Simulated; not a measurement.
### Tl3Br2Cl (Cl on 33 % of the Br sites, one arrangement): unfolded bands

Symmetry: Immm, No. 71, orthorhombic system. Conventional cell: a = 4.661 Å, b = 6.592 Å, c = 13.984 Å, α = 90.00°, β = 90.00°, γ = 90.00°. Tl has 2 Cl at 3.22 Å and 4 Br at 3.30 to 3.34 Å nearest. Tl has 2 Cl at 3.30 Å and 4 Br at 3.32 Å nearest. Br has 6 Tl at 3.30 to 3.34 Å nearest. Cl has 6 Tl at 3.22 to 3.30 Å nearest. It derives from TlBr. Farther neighbours and most contacts between anions are not listed.

* method: DFT, PBE, plane-wave PAW, default files, scalar-relativistic
* program: unnamed code
* settings of one run: cutoff 420 eV, 4×4×4 k-mesh, Fermi-Dirac occupations, smearing width 0.02 eV, photon energies (21.2, 60, 150, 1486.7, 9251.7) eV, gaussian fwhm 0.45 eV, lorentzian fwhm at zero 0.1 eV, lorentzian slope 0.05 eV per eV, sample temperature 20 K, light linear, emission gaussian fwhm 0.5 eV, DOS method Gaussian, spectral half width 0.05 eV, supercell matrix ([-2, 0, 1], [1, 0, 1], [0, 2, -1]), paw
* cost: 2 runs, 39 s in all on 8 threads of AMD EPYC 7B13 (Zen 3), shared host (the runs of this entry)
* notes: The structure was built from a prototype and need not be the compound’s stable phase. The program’s warnings: gradients without spin orbit. Spin–orbit coupling is left out, which matters for the heavy atoms here. Semilocal Kohn–Sham gaps are too small.
* least gap of the main run, on its meshes and path: 2.21 eV
* valence top among the solved points: 0.00 eV, weight 0.95 at (0.50, 0.50, 0.50) of the small cell's zone
* conduction bottom among the solved points: 2.21 eV, weight 0.99 at (0.00, 0.50, 0.00) of the small cell's zone
* weight of the stored levels near the edges (6 eV each way at most) held by levels of under half a state: 23 %, in 10.0 levels a point
* strongest listed peak within 13 eV of the zero, at 1486.7 eV: 9.9 eV binding, mostly Tl 5d
* strongest listed peak within 13 eV of the zero, at 21.2 eV: 1.8 eV binding, mostly Br 4p
* Tl 5d centre of the filled part: -9.93 eV (10.0 states an atom)

In Tl3Br2Cl (Cl on 33 % of the Br sites, one arrangement), 57 % of the unfolded weight of the stored levels near the edges (6 eV each way at most) lies in levels of weight 0.8 or more, which follow one band of the small cell, and 23 % in levels under 0.5; close or degenerate levels can share a band's weight without a visible splitting, and the cell has a gap of 2.21 eV. At 1486.7 eV the valence spectrum has its highest listed peak within 13 eV at 9.9 eV (Tl 5d).

[Hosts, paths, dates, database ids (printed as entryN), source tags and the programs' standing remarks are cut or masked in the printed files.]

[Maps of the electrostatic potential energy from the program leave out the sawtooth potential of an applied field or a dipole correction, so their vacuum need not be flat; work functions include it.]
